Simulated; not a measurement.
# ScBi (model cell, started as zinc blende): phonon inputs changed

Which inputs matter for the phonons of ScBi (model cell, started as zinc blende), and which break the run?

Calculated with an electronic-structure code; DFT PBEsol, scalar-relativistic, plane waves, norm-conserving pseudopotentials.

This is a report of a sequence of runs, with most program output left out.

The structure was built from a prototype and need not be the compound's stable phase.

## (1) Starting point

Symmetry: F-43m, No. 216, cubic system. The conventional cell has a = 6.639 Å, b = 6.639 Å, c = 6.639 Å, α = 90.00°, β = 90.00°, γ = 90.00°. Nearest to Sc lie 4 Bi at 2.87 Å. Nearest to Bi lie 4 Sc at 2.87 Å. Farther neighbours are not listed.

## (2) Zone-centre response

The cell comes from relaxations at this level that are not shown. The zone centre comes first: it holds the modes that light can see, as far as symmetry allows. The response to a homogeneous field gives the Born charges and the dielectric tensor, and its change with displacement the Raman tensors.

Input file input.yaml:

```yaml
crystal:
  lattice:
    - [0.0, 3.3196857939, 3.3196857939]
    - [3.3196857939, 0.0, 3.3196857939]
    - [3.3196857939, 3.3196857939, 0.0]
  atoms:
    - { symbol: Sc, position: [0.0, 0.0, 0.0] }
    - { symbol: Bi, position: [0.25, 0.25, 0.25] }
kpoints:
  mp_grid: { grid: [8, 8, 8] }
hamiltonian:
  xc: pbesol
  pseudopotentials: { kind: nc }
scf:
  occupations: { method: fixed }
output:
  eigenvalues: true
phonons:
  method: dfpt
  dielectric: true
  rigid_motions: translations
  raman: true
```

On the command line:

```sh
$ dft run input.yaml --threads 4 --pin off --max-ram 10240MiB --backend cpu --events-out ev --progress --plain --runs-dir out
```

Wall time 3.2 min (4 threads of Arm Neoverse V2, shared host); peak memory 2.3 GiB; 13 min of CPU time.

Numbers from this step:

```
gap on the k-mesh                                       : 1.294 eV
volume per atom                                         : 36.58 Å³
sum-rule residual before enforcement                    : 8.83e-5 eV/Å²
miss of the charge sum rule                             : 8.16e-4 e
estimated error of the dielectric tensor                : 0.03211
estimated error of the Born charges                     : 0.01638 e
point group                                             : -43m
highest optical mode at the zone centre (no LO-TO term) : 188.6 cm⁻¹
lowest optical zone-centre mode                         : 188.6 cm⁻¹
mean high-frequency dielectric constant                 : 10.38
largest Born charge (third of the trace)                : 2.645 e
mean static dielectric constant                         : 13.96
top of the zone-centre spectrum with the field          : 218.6 cm⁻¹
```

Without the LO-TO term. Patterns of degenerate modes are one choice out of their space. Modes at Γ, with each element's share of the kinetic energy:

```
mode  frequency (cm⁻¹)  symmetry  Sc %  Bi %
   1               0.0  acoustic    18    82
   2               0.0  acoustic    18    82
   3               0.0  acoustic    18    82
   4             188.6        T2    82    18
   5             188.6        T2    82    18
   6             188.6        T2    82    18
```

Displacements in mode 5 (188.6 cm⁻¹), the largest set to 1:
```
Sc1  0.00  1.00  0.00
Bi2  0.00 -0.22  0.00
```

Before it was imposed, the acoustic sum rule was missed by 8.8e-5 eV/Å² and the charge sum rule by 8.2e-4 e. Small misses are needed for a sound result but don't prove that mesh and cutoff are converged. The lowest optical mode is real, 189 cm⁻¹.

## (3) Response at finite wavevector

Stability and thermal properties need the whole zone. Linear response on a 4×4×4 q mesh gives force constants as far as a supercell of that size would, and the tensors from the zone-centre run are typed in so that the long-range dipole term is interpolated apart.

input.yaml, the sections that differ from step 2:

```yaml
phonons:
  method: dfpt
  qmesh: [4, 4, 4]
  temperatures: { t_max: 1000, t_step: 50 }
  qpath:
    path:
      - [[0.0, 0.0, 0.0], [-0.5, -0.5, 0.0], [-0.375, -0.375, 0.25]]
      - [[-0.375, 0.0, 0.375], [0.0, 0.0, 0.0], [0.0, 0.0, 0.5], [-0.5, -0.25, 0.25], [-0.5, -0.5, 0.0]]
    npoints: 10
  non_analytic_term:
    high_frequency_dielectric_tensor: [[10.3834, 0.0, 0.0], [0.0, 10.3834, 0.0], [0.0, 0.0, 10.3834]]
    born_effective_charges:
      - { species: Sc, tensor: [[2.6448, 0.0, 0.0], [0.0, 2.6448, 0.0], [0.0, 0.0, 2.6448]] }
      - { species: Bi, tensor: [[-2.6448, 0.0, 0.0], [0.0, -2.6448, 0.0], [0.0, 0.0, -2.6448]] }
    source: "zone-centre run at this cell"
# crystal, kpoints, hamiltonian, scf, output: as in step 2
```

It took 5.8 min on 4 threads; peak memory 4.3 GiB.

Numbers from this step:

| Property | Result |
| --- | --- |
| sum-rule residual before enforcement | 9.20e-5 eV/Å² |
| lowest frequency on the path | -7.147 cm⁻¹ |
| highest frequency on the path or at a solved wavevector | 218.6 cm⁻¹ |
| lowest mode on the q mesh (acoustic modes at Γ apart) | 10.27 cm⁻¹ |

Frequencies (cm⁻¹) solved at each irreducible wavevector; negative means imaginary. Frequencies by wavevector, by row:

```
q in reciprocal lattice units  star  mode 1  mode 2  mode 3  mode 4  mode 5  mode 6
                        0 0 0     1       0       0       0   188.6   188.6   188.6
                     0 0 0.25     8    10.3    10.3    54.1   191.4   191.4   217.8
                     0 0 -0.5     4      15      15      77   194.4   194.4     215
                  0 0.25 0.25     6    14.6    14.6    61.3   191.1   191.1   215.6
                  0 0.25 -0.5    24    18.6    27.8    82.7   193.8   194.3   207.8
                 0 0.25 -0.25    12    15.9      28    75.6   193.2   194.2   209.2
                  0 -0.5 -0.5     3    20.3    20.3    89.6   193.3   193.3   210.6
              0.25 -0.5 -0.25     6    27.5    29.5    89.4   194.4   195.7   201.1
```

Symmetry leaves 8 wavevectors to solve. The lowest mode among them, the acoustic zeros apart, lies at q = (0, 0, 0.25) and is real, 10.3 cm⁻¹. Between them the interpolated path dips to 7i cm⁻¹.

## (4) Test: Anderson mixing at beta 1.5

The change under test: Anderson mixing at beta 1.5. Strong mixing can keep the SCF from settling. Against the base run the input also has no typed dielectric and Born tensors, no q mesh and a cap on SCF iterations.

input.yaml, the sections that differ from step 3:

```yaml
scf:
  occupations: { method: fixed }
  max_iter: 60
  mixing: { algorithm: anderson, beta: 1.5, ndim: 1, preconditioner: none }
phonons:
  method: dfpt
# crystal, kpoints, hamiltonian, output: as in step 3
```

Wall time 0.02 s (4 threads); peak memory 0.053 GiB.

The input was rejected at the start.

The program's message: “Error: invalid value for `scf.mixing.beta`: must be finite and in (0, 1]; got 1.5”

The fault put into the input: mixing far too strong.

## (5) Test: no field response

The change under test: no field response. Against the base run the input also has a 2×2×2 q mesh.

The program solved the field response by itself, so the dipole term is present after all.

input.yaml, the sections that differ from step 4:

```yaml
scf:
  occupations: { method: fixed }
phonons:
  method: dfpt
  qmesh: [2, 2, 2]
  temperatures: { t_max: 1000, t_step: 50 }
  qpath:
    path:
      - [[0.0, 0.0, 0.0], [-0.5, -0.5, 0.0], [-0.375, -0.375, 0.25]]
      - [[-0.375, 0.0, 0.375], [0.0, 0.0, 0.0], [0.0, 0.0, 0.5], [-0.5, -0.25, 0.25], [-0.5, -0.5, 0.0]]
    npoints: 10
# crystal, kpoints, hamiltonian, output: as in step 4
```

Run time: 1.8 min. Hardware: 4 threads; peak memory 2.3 GiB.

This step gave:

- miss of the charge sum rule: 2.22e-4 e
- estimated error of the dielectric tensor: 0.03275
- estimated error of the Born charges: 0.01593 e
- lowest frequency on the path: 0 cm⁻¹
- mean frequency: 120 cm⁻¹
- Debye temperature (second moment): 270 K
- logarithmic mean frequency: 80.2 cm⁻¹
- lowest mode on the q mesh (acoustic modes at Γ apart): 15.02 cm⁻¹
- zero-point energy per atom: 22.31 meV
- heat capacity at 300 K: 23.97 J/(mol atoms K)
- vibrational entropy at 300 K: 49.27 J/(mol atoms K)
- edges of the widest gap between branches, on path and mesh: 89.6, 188.6 cm⁻¹

Frequencies (cm⁻¹) solved at each irreducible wavevector; negative means imaginary. Frequencies by wavevector, by row:

```
q in reciprocal lattice units  star  mode 1  mode 2  mode 3  mode 4  mode 5  mode 6
                        0 0 0     1       0       0       0   188.6   188.6   188.6
                     0 0 -0.5     4      15      15      77   194.4   194.4     215
                  0 -0.5 -0.5     3    20.3    20.3    89.6   193.3   193.3   210.6
```

Without the LO-TO term. Patterns of degenerate modes are one choice out of their space. The modes at Γ (shares of kinetic energy by element, %):

```csv
mode,frequency (cm⁻¹),symmetry,Sc %,Bi %
1,0.0,acoustic,18,82
2,0.0,acoustic,18,82
3,0.0,acoustic,18,82
4,188.6,T2,82,18
5,188.6,T2,82,18
6,188.6,T2,82,18
```

With no field response the modes at Γ move by less than 0.1 cm⁻¹.

## (6) Test: Gaussian smearing 0.3 eV

The change under test: Gaussian smearing 0.3 eV. Smearing changes how the states near the Fermi level or the gap screen a displacement. Against the base run the input also has a 2×2×2 q mesh and no typed dielectric and Born tensors.

input.yaml: that of step 5 with these lines changed.

```diff
@@ -14,3 +14,3 @@
 scf:
-  occupations: { method: fixed }
+  occupations: { method: gaussian, width: 0.3 }
 output:
```

Elapsed: 2.2 min, on 4 threads; peak memory 2.3 GiB.

This step gave:

| Property | Result |
| --- | --- |
| sum-rule residual before enforcement | 2.18e-4 eV/Å² |
| mean frequency | 119.9 cm⁻¹ |
| logarithmic mean frequency | 80.1 cm⁻¹ |
| lowest mode on the q mesh (acoustic modes at Γ apart) | 14.99 cm⁻¹ |
| zero-point energy per atom | 22.3 meV |
| vibrational entropy at 300 K | 49.28 J/(mol atoms K) |
| edges of the widest gap between branches, on path and mesh | 89.6, 188.5 cm⁻¹ |

Frequencies (cm⁻¹) solved at each irreducible wavevector; negative means imaginary. Frequencies by wavevector, by row:

```csv
q in reciprocal lattice units,star,mode 1,mode 2,mode 3,mode 4,mode 5,mode 6
0 0 0,1,0,0,0,188.6,188.6,188.6
0 0 -0.5,4,15,15,77,194.4,194.4,214.9
0 -0.5 -0.5,3,20.3,20.3,89.6,193.3,193.3,210.5
```

Without the LO-TO term. Patterns of degenerate modes are one choice out of their space. Modes at Γ, with each element's share of the kinetic energy:

(Unchanged from step 2.)

With Gaussian smearing 0.3 eV the modes at Γ move by less than 0.1 cm⁻¹.

## (7) Summary of results

```
highest optical mode at the zone centre (no LO-TO term), base                     : 189 cm⁻¹
lowest optical zone-centre mode, base                                             : 189 cm⁻¹
highest optical mode at the zone centre (no LO-TO term), no field response        : 189 cm⁻¹
lowest optical zone-centre mode, no field response                                : 189 cm⁻¹
highest optical mode at the zone centre (no LO-TO term), Gaussian smearing 0.3 eV : 189 cm⁻¹
lowest optical zone-centre mode, Gaussian smearing 0.3 eV                         : 189 cm⁻¹
```

What this shows: With Anderson mixing at beta 1.5 the run was refused at the start: mixing far too strong. With no field response the modes at Γ move by less than 0.1 cm⁻¹. With Gaussian smearing 0.3 eV the modes at Γ move by less than 0.1 cm⁻¹. The program warns that the interpolation holds no quadrupole term, so branches close to Γ can be off in this crystal. Spin-orbit coupling is left out, which can matter for the heavy elements here. The starting cell was built on a prototype and not taken from a measurement, so the phase need not exist. These are harmonic frequencies at zero temperature: anharmonic shifts, linewidths and thermal expansion are left out.

[Logs are printed without paths, hosts, clocks, repeated set-up lines and the standing remarks that a program may print on its own settings, such as how far it seeks lower states.]

[Hosts, paths, dates, database ids (printed as entryN), source tags and the programs' standing remarks are cut or masked in the printed files.]
